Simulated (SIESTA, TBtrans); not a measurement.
# 1 layer of Ti in Al(111), on the host's in-plane sites (relaxed at zero bias, lead layers held): electron transport, first of a series, part 3 of 3

Aim: the trend of the conductance over a series that starts from 1 layer of Ti in Al(111), on the host's in-plane sites (relaxed at zero bias, lead layers held). The current runs along the third cell vector; the first and last atoms are layers of the leads.

SIESTA 5.4.2 and TBtrans 5.4.2; PBE, numerical atomic orbitals (DZP), PseudoDojo norm-conserving files converted to PSML; Green functions with half-infinite leads (the session's first sound run).

So far, conductance (G₀): step 5 (T(E) at 0 V, 15 atoms, case layers 1) 0.436. Also open channels of the lead: step 5 1.30.

## 7. Transmission at zero bias, 15 atoms, case layers 2

This step: PBE, numerical atomic orbitals (DZP), PseudoDojo norm-conserving files converted to PSML; Hamiltonian of the periodic cell between leads' self-energies (TBtrans 5.4.2).

Contents of TBT.fdf:

```
TS.Voltage 0 eV
TBT.HS DEV.TSHS
%block TBT.k
  18 0 0 0.0
  0 18 0 0.0
  0 0 1 0.0
%endblock TBT.k
%block TBT.Contour.line
  from -1.02 eV to 1.02 eV
  delta 0.04 eV
  method mid-rule
%endblock TBT.Contour.line
TBT.T.Bulk true
TBT.DOS.Gf true
TBT.T.Eig 0
TBT.Elecs.Eta 0.0001 eV
%include DEV.fdf
```

The run is started by

```
$ OMP_NUM_THREADS=1 mpirun -n 4 tbtrans TBT.fdf > s1.tbt0.out
```

What it wrote:

```text
[set-up: chosen lines alone; mixer, timer, moment and ruler lines and repeats of a warning are left out throughout]
                           *  WELCOME TO TBtrans  *
reinit: Reading from file TBT.fdf
reinit: System Label: DEV
tbt: Number of transport k-points = 164
tbt: Electronic temperature (reference)             =  300.0000 K
tbt: No applied bias
tbt:           >> Electrodes <<
tbt: >> Left
tbt:   Chemical shift                               =    0.000000 eV
tbt:   Electronic temperature                       =  300.000000 K
[...]
Overlap          :  S(37,6368)|@R=2 =   0.00
 Right principal cell is extending out with 384 elements:
    Atom 1 connects with atom 3
    Orbital 11 connects with orbital 37
    Hamiltonian value: |H(11,9826)|@R=-2 =  0.108E-06 eV
    Overlap          :  S(11,9826)|@R=-2 =   0.00
Region (9): [A]-device
  [ 4 -- 12 ]
  [ 1 -- 3 ]
  [ 4 -- 6 ]
  [ 13 -- 15 ]
  [ 9 -- 12 ]
Region (4): [TRI] device region
tbt: [memory] sum of electrode and sparse: 10.186 MB
tbt: Estimated file size of DEV.TBT.nc: 6.711 MB
[...]
Currents (ensure entire Fermi function window):
Left -> Right, V [V] / I [A]:  0.00000     V /  0.00000     A
Left -> Right, V [V] / P [W]:  0.00000     V /  0.00000     W
```

The job ended after 30 s (4 MPI ranks of Arm Neoverse V1, shared host; peak memory 0.21 GiB).

One spin. The transmission by energy, zero at the Fermi level:

energy (eV), transmission and a bar from the least value:
```
   -1.000      0.534 ###################
   -0.920      0.571 ########################
   -0.880      0.565 #######################
   -0.800      0.618 ##############################
   -0.720      0.571 ########################
   -0.640      0.475 ###########
   -0.600      0.451 ########
   -0.520      0.422 ####
   -0.480      0.467 ##########
   -0.440      0.432 ######
   -0.360      0.389 
   -0.320      0.388 
   -0.240      0.461 ##########
   -0.160      0.446 #######
   -0.120      0.456 #########
   -0.040      0.504 ###############
    0.000      0.547 #####################
    0.040      0.539 ####################
    0.120      0.474 ###########
    0.160      0.438 ######
    0.240      0.410 ###
    0.280      0.436 ######
    0.320      0.414 ###
    0.360      0.420 ####
    0.440      0.510 ################
    0.520      0.573 ########################
    0.600      0.610 #############################
    0.640      0.589 ##########################
    0.720      0.581 #########################
    0.800      0.480 ############
    0.880      0.448 ########
    0.920      0.438 ######
    1.000      0.394 #
```

The conductance is 0.524 G0, 20 % over that of the case layers 1. Per area that is a resistance of 0.00174 Ω µm², or 1.05 fΩ m² once the contact resistance of the lead's 1.330 channels (thermal mean) is taken off.

## 8. T(E) at 0 V, 15 atoms, case layers 3

System of this step: 3 layers of Ti in Al(111), on the host's in-plane sites as built, then relaxed. The cell holds 15 atoms: 12 Al and 3 Ti. Its edges and angles: a = 2.857 Å, b = 2.857 Å, c = 35.357 Å, α = 90.0°, β = 90.0°, γ = 60.0°. Regions: left electrode layer, 3 atoms (3 Al); scattering region, 9 atoms (6 Al and 3 Ti); right electrode layer, 3 atoms (3 Al). The structure's axis is c.

Changed here: layers 3. The self-consistent run for this step, of the same form as before, is left out; it ended after 25 cycles.

TBT.fdf is that of step 7.

The run is started by

```
$ OMP_NUM_THREADS=1 mpirun -n 4 tbtrans TBT.fdf > s2.tbt0.out
```

What it wrote:

```text
[set-up: chosen lines alone; mixer, timer, moment and ruler lines and repeats of a warning are left out throughout]
                           *  WELCOME TO TBtrans  *
reinit: Reading from file TBT.fdf
reinit: System Label: DEV
tbt: Number of transport k-points = 164
tbt: Electronic temperature (reference)             =  300.0000 K
tbt: No applied bias
tbt:           >> Electrodes <<
tbt: >> Left
tbt:   Chemical shift                               =    0.000000 eV
tbt:   Electronic temperature                       =  300.000000 K
[...]
Overlap          :  S(37,6368)|@R=2 =   0.00
 Right principal cell is extending out with 384 elements:
    Atom 1 connects with atom 3
    Orbital 11 connects with orbital 37
    Hamiltonian value: |H(11,9826)|@R=-2 =  0.108E-06 eV
    Overlap          :  S(11,9826)|@R=-2 =   0.00
Region (9): [A]-device
  [ 4 -- 12 ]
  [ 1 -- 3 ]
  [ 4 -- 6 ]
  [ 13 -- 15 ]
  [ 10 -- 12 ]
Region (4): [TRI] device region
tbt: [memory] sum of electrode and sparse: 9.832 MB
tbt: Estimated file size of DEV.TBT.nc: 6.902 MB
[...]
Currents (ensure entire Fermi function window):
Left -> Right, V [V] / I [A]:  0.00000     V /  0.00000     A
Left -> Right, V [V] / P [W]:  0.00000     V /  0.00000     W
```

The job ended after 28 s (4 MPI ranks; peak memory 0.23 GiB).

One spin. Transmission against energy, zero at the Fermi level:

```csv
energy (eV),transmission
-1.000,0.380
-0.920,0.425
-0.880,0.382
-0.800,0.396
-0.720,0.420
-0.640,0.429
-0.600,0.448
-0.520,0.486
-0.480,0.525
-0.440,0.500
-0.360,0.439
-0.320,0.430
-0.240,0.411
-0.160,0.380
-0.120,0.406
-0.040,0.509
0.000,0.466
0.040,0.471
0.120,0.463
0.160,0.473
0.240,0.579
0.320,0.518
0.360,0.513
0.400,0.534
0.440,0.525
0.520,0.397
0.600,0.366
0.640,0.440
0.720,0.490
0.760,0.531
0.800,0.484
0.880,0.446
0.920,0.401
1.000,0.349
```

The conductance is 0.477 G0, 9.4 % over that of the case layers 1. Per area that is a resistance of 0.00191 Ω µm², or 1.23 fΩ m² once the contact resistance of the lead's 1.330 channels (thermal mean) is taken off.

## 9. Transmission at zero bias, 18 atoms, case layers 4

System of this step: 4 layers of Ti in Al(111), on the host's in-plane sites as built, then relaxed. The cell holds 18 atoms: 14 Al and 4 Ti. Its edges and angles: a = 2.857 Å, b = 2.857 Å, c = 42.478 Å, α = 90.0°, β = 90.0°, γ = 60.0°. Regions: left electrode layer, 3 atoms (3 Al); scattering region, 12 atoms (8 Al and 4 Ti); right electrode layer, 3 atoms (3 Al). The structure's axis is c.

Changed here: layers 4. The self-consistent run for this step, of the same form as before, is left out; it ended after 32 cycles.

TBT.fdf is that of step 8.

The run is started by

```
$ OMP_NUM_THREADS=1 mpirun -n 4 tbtrans TBT.fdf > s3.tbt0.out
```

What it wrote:

```text
[set-up: chosen lines alone; mixer, timer, moment and ruler lines and repeats of a warning are left out throughout]
                           *  WELCOME TO TBtrans  *
reinit: Reading from file TBT.fdf
reinit: System Label: DEV
tbt: Number of transport k-points = 164
tbt: Electronic temperature (reference)             =  300.0000 K
tbt: No applied bias
tbt:           >> Electrodes <<
tbt: >> Left
tbt:   Chemical shift                               =    0.000000 eV
tbt:   Electronic temperature                       =  300.000000 K
[...]
Overlap          :  S(37,6368)|@R=2 =   0.00
 Right principal cell is extending out with 384 elements:
    Atom 1 connects with atom 3
    Orbital 11 connects with orbital 37
    Hamiltonian value: |H(11,9826)|@R=-2 =  0.108E-06 eV
    Overlap          :  S(11,9826)|@R=-2 =   0.00
Region (12): [A]-device
  [ 4 -- 15 ]
  [ 1 -- 3 ]
  [ 4 -- 6 ]
  [ 16 -- 18 ]
  [ 12 -- 15 ]
Region (4): [TRI] device region
tbt: [memory] sum of electrode and sparse: 11.346 MB
tbt: Estimated file size of DEV.TBT.nc: 8.338 MB
[...]
Currents (ensure entire Fermi function window):
Left -> Right, V [V] / I [A]:  0.00000     V /  0.00000     A
Left -> Right, V [V] / P [W]:  0.00000     V /  0.00000     W
```

Elapsed: 33 s, on 4 MPI ranks; peak memory 0.23 GiB.

One spin. Transmission against energy, zero at the Fermi level:

energy (eV), transmission and a bar from the least value:
```
   -1.000      0.366 ####
   -0.920      0.412 ########
   -0.800      0.529 ###################
   -0.760      0.538 ####################
   -0.720      0.528 ###################
   -0.600      0.460 #############
   -0.520      0.324 
   -0.440      0.388 ######
   -0.320      0.407 ########
   -0.240      0.541 ####################
   -0.160      0.432 ##########
   -0.080      0.537 ####################
   -0.040      0.516 ##################
    0.000      0.456 ############
    0.040      0.479 ##############
    0.160      0.495 ################
    0.240      0.524 ###################
    0.320      0.622 ############################
    0.360      0.645 ##############################
    0.440      0.483 ###############
    0.520      0.455 ############
    0.600      0.424 #########
    0.720      0.324 
    0.800      0.333 #
    0.920      0.333 #
    1.000      0.366 ####
```

The conductance is 0.478 G0, 9.6 % over that of the case layers 1. Per area that is a resistance of 0.00191 Ω µm², or 1.22 fΩ m² once the contact resistance of the lead's 1.330 channels (thermal mean) is taken off.

## 10. T(E) at 0 V, 18 atoms, case layers 6

System of this step: 6 layers of Ti in Al(111), on the host's in-plane sites as built, then relaxed. The cell holds 18 atoms: 12 Al and 6 Ti. Cell: a = 2.857 Å, b = 2.857 Å, c = 42.725 Å, α = 90.0°, β = 90.0°, γ = 60.0°. Regions: left electrode layer, 3 atoms (3 Al); scattering region, 12 atoms (6 Al and 6 Ti); right electrode layer, 3 atoms (3 Al). The structure's axis is c.

Changed here: layers 6. The self-consistent run for this step, of the same form as before, is left out; it ended after 33 cycles.

TBT.fdf is that of step 9.

The run is started by

```
$ OMP_NUM_THREADS=1 mpirun -n 4 tbtrans TBT.fdf > s4.tbt0.out
```

What it wrote:

```text
[set-up: chosen lines alone; mixer, timer, moment and ruler lines and repeats of a warning are left out throughout]
                           *  WELCOME TO TBtrans  *
reinit: Reading from file TBT.fdf
reinit: System Label: DEV
tbt: Number of transport k-points = 164
tbt: Electronic temperature (reference)             =  300.0000 K
tbt: No applied bias
tbt:           >> Electrodes <<
tbt: >> Left
tbt:   Chemical shift                               =    0.000000 eV
tbt:   Electronic temperature                       =  300.000000 K
[...]
Overlap          :  S(37,6368)|@R=2 =   0.00
 Right principal cell is extending out with 384 elements:
    Atom 1 connects with atom 3
    Orbital 11 connects with orbital 37
    Hamiltonian value: |H(11,9826)|@R=-2 =  0.108E-06 eV
    Overlap          :  S(11,9826)|@R=-2 =   0.00
Region (12): [A]-device
  [ 4 -- 15 ]
  [ 1 -- 3 ]
  [ 4 -- 6 ]
  [ 16 -- 18 ]
  [ 13 -- 15 ]
Region (5): [TRI] device region
tbt: [memory] sum of electrode and sparse: 10.725 MB
tbt: Estimated file size of DEV.TBT.nc: 8.721 MB
[...]
Currents (ensure entire Fermi function window):
Left -> Right, V [V] / I [A]:  0.00000     V /  0.00000     A
Left -> Right, V [V] / P [W]:  0.00000     V /  0.00000     W
```

Wall time 33 s (4 MPI ranks); peak memory 0.23 GiB.

One spin. The transmission by energy, zero at the Fermi level:

```csv
energy (eV),transmission
-1.000,0.353
-0.920,0.422
-0.800,0.493
-0.720,0.465
-0.640,0.501
-0.600,0.448
-0.520,0.398
-0.440,0.404
-0.320,0.497
-0.240,0.447
-0.160,0.408
-0.040,0.509
0.000,0.505
0.040,0.519
0.160,0.535
0.200,0.589
0.240,0.463
0.320,0.452
0.440,0.543
0.520,0.547
0.600,0.367
0.720,0.410
0.800,0.384
0.920,0.314
1.000,0.335
```

The conductance is 0.498 G0, 14 % over that of the case layers 1. Per area that is a resistance of 0.00183 Ω µm², or 1.15 fΩ m² once the contact resistance of the lead's 1.330 channels (thermal mean) is taken off.

## 11. Transmission at zero bias, 21 atoms, case layers 8

System of this step: 8 layers of Ti in Al(111), on the host's in-plane sites as built, then relaxed. The cell holds 21 atoms: 13 Al and 8 Ti. Cell: a = 2.857 Å, b = 2.857 Å, c = 49.969 Å, α = 90.0°, β = 90.0°, γ = 60.0°. Regions: left electrode layer, 3 atoms (3 Al); scattering region, 15 atoms (7 Al and 8 Ti); right electrode layer, 3 atoms (3 Al). The structure's axis is c.

Changed here: layers 8. The self-consistent run for this step, of the same form as before, is left out; it ended after 37 cycles.

TBT.fdf is that of step 10.

The run is started by

```
$ OMP_NUM_THREADS=1 mpirun -n 4 tbtrans TBT.fdf > s5.tbt0.out
```

What it wrote:

```text
[set-up: chosen lines alone; mixer, timer, moment and ruler lines and repeats of a warning are left out throughout]
                           *  WELCOME TO TBtrans  *
reinit: Reading from file TBT.fdf
reinit: System Label: DEV
tbt: Number of transport k-points = 164
tbt: Electronic temperature (reference)             =  300.0000 K
tbt: No applied bias
tbt:           >> Electrodes <<
tbt: >> Left
tbt:   Chemical shift                               =    0.000000 eV
tbt:   Electronic temperature                       =  300.000000 K
[...]
Overlap          :  S(37,6368)|@R=2 =   0.00
 Right principal cell is extending out with 384 elements:
    Atom 1 connects with atom 3
    Orbital 11 connects with orbital 37
    Hamiltonian value: |H(11,9826)|@R=-2 =  0.108E-06 eV
    Overlap          :  S(11,9826)|@R=-2 =   0.00
Region (15): [A]-device
  [ 4 -- 18 ]
  [ 1 -- 3 ]
  [ 4 -- 6 ]
  [ 19 -- 21 ]
  [ 15 -- 18 ]
Region (6): [TRI] device region
tbt: [memory] sum of electrode and sparse: 11.954 MB
tbt: Estimated file size of DEV.TBT.nc: 10.349 MB
[...]
Currents (ensure entire Fermi function window):
Left -> Right, V [V] / I [A]:  0.00000     V /  0.00000     A
Left -> Right, V [V] / P [W]:  0.00000     V /  0.00000     W
```

Wall time 37 s (4 MPI ranks); peak memory 0.25 GiB.

One spin. Transmission against energy, zero at the Fermi level:

```csv
energy (eV),transmission
-1.000,0.333
-0.920,0.452
-0.880,0.500
-0.800,0.419
-0.720,0.459
-0.680,0.513
-0.640,0.478
-0.600,0.476
-0.520,0.474
-0.440,0.426
-0.360,0.382
-0.320,0.406
-0.240,0.355
-0.160,0.458
-0.120,0.507
-0.040,0.440
0.000,0.438
0.040,0.467
0.120,0.467
0.160,0.479
0.240,0.526
0.280,0.557
0.320,0.484
0.360,0.444
0.440,0.424
0.480,0.520
0.520,0.481
0.600,0.478
0.640,0.413
0.720,0.393
0.800,0.360
0.880,0.367
0.920,0.403
1.000,0.244
```

The conductance is 0.452 G0, 3.7 % over that of the case layers 1. Per area that is a resistance of 0.00202 Ω µm², or 1.33 fΩ m² once the contact resistance of the lead's 1.330 channels (thermal mean) is taken off.

## 12. Comparing the runs

The series side by side:

```csv
case,conductance (G₀)
layers 1,0.4361
layers 2,0.5245
layers 3,0.4772
layers 4,0.4779
layers 6,0.4976
layers 8,0.4521
```

The runs together. Table of transmission by energy, zero at the Fermi level:

```csv
energy (eV),layers 1,layers 2,layers 3,layers 4,layers 6,layers 8
-1.000,0.722,0.534,0.380,0.366,0.353,0.333
-0.920,0.673,0.571,0.425,0.412,0.422,0.452
-0.840,0.620,0.572,0.389,0.454,0.432,0.407
-0.760,0.608,0.616,0.413,0.538,0.465,0.452
-0.680,0.601,0.530,0.432,0.532,0.492,0.513
-0.600,0.572,0.451,0.448,0.460,0.448,0.476
-0.520,0.550,0.422,0.486,0.324,0.398,0.474
-0.440,0.485,0.432,0.500,0.388,0.404,0.426
-0.360,0.477,0.389,0.439,0.340,0.464,0.382
-0.280,0.469,0.434,0.441,0.472,0.459,0.397
-0.200,0.422,0.456,0.404,0.466,0.351,0.389
-0.120,0.449,0.456,0.406,0.480,0.408,0.507
-0.080,0.458,0.476,0.483,0.537,0.420,0.472
-0.040,0.448,0.504,0.509,0.516,0.509,0.440
0.000,0.429,0.547,0.466,0.456,0.505,0.438
0.040,0.425,0.539,0.471,0.479,0.519,0.467
0.120,0.462,0.474,0.463,0.457,0.479,0.467
0.200,0.470,0.406,0.508,0.476,0.589,0.476
0.280,0.462,0.436,0.543,0.571,0.434,0.557
0.360,0.481,0.420,0.513,0.645,0.458,0.444
0.400,0.494,0.427,0.534,0.504,0.508,0.443
0.440,0.466,0.510,0.525,0.483,0.543,0.424
0.520,0.465,0.573,0.397,0.455,0.547,0.481
0.600,0.468,0.610,0.366,0.424,0.367,0.478
0.680,0.522,0.566,0.480,0.362,0.447,0.396
0.760,0.487,0.531,0.531,0.324,0.431,0.395
0.840,0.531,0.456,0.470,0.301,0.352,0.325
0.920,0.572,0.438,0.401,0.333,0.314,0.403
1.000,0.591,0.394,0.349,0.366,0.335,0.244
```

## 13. The series

This step: conductance over a series of junctions (SIESTA post-processed).

The members are gathered to read the trend.

Table of conductance by layers:

```csv
layers,"conductance (G0 = 2e²/h, a cell)"
1.00,0.436
2.00,0.524
3.00,0.477
4.00,0.478
6.00,0.498
8.00,0.452
```

## 14. Outcome

```yaml
conductance_layers_1: 0.436 G₀
conductance_layers_8: 0.452 G₀
largest_force_component_left_on_a_free_atom_in_the_relaxation_shown_at_its_settings: 0.0812 eV/Å
```

**Reading.** The conductance goes from 0.436 to 0.452 G0 as the number of layers goes from 1 to 8, not monotonically: its largest value, 0.524 G0, lies at 2 and its least, 0.436 G0, at 1. In the case layers 1 the junction passes 33 % of what the lead's channels allow. In the case layers 4 T(E) doesn't run one way near the Fermi level; it lies from 0.42 to 0.54 within 0.08 eV. The transverse mesh and the energy step were not refined, so the conductance is not shown to be converged. The film keeps the host's in-plane lattice and layer stacking, a strained phase that need not be stable. fcc stacking is not the stable structure of Ti, so the film is a hypothetical or metastable phase. Of the session's 28 records, 17 are not shown: repeated electrode runs and relaxations, cycles of the same form as earlier ones, some side tests of settings, or summaries that rest on unsound runs.

[Logs are printed without paths, hosts, clocks, repeated set-up lines and the standing remarks that a program may print on its own settings, such as how far it seeks lower states.]

[Hosts, paths, dates, database ids (printed as entryN), source tags and the programs' standing remarks are cut or masked in the printed files.]

[The hand estimate by Mott's formula is printed only where it lies within 25 % of the full integral.]
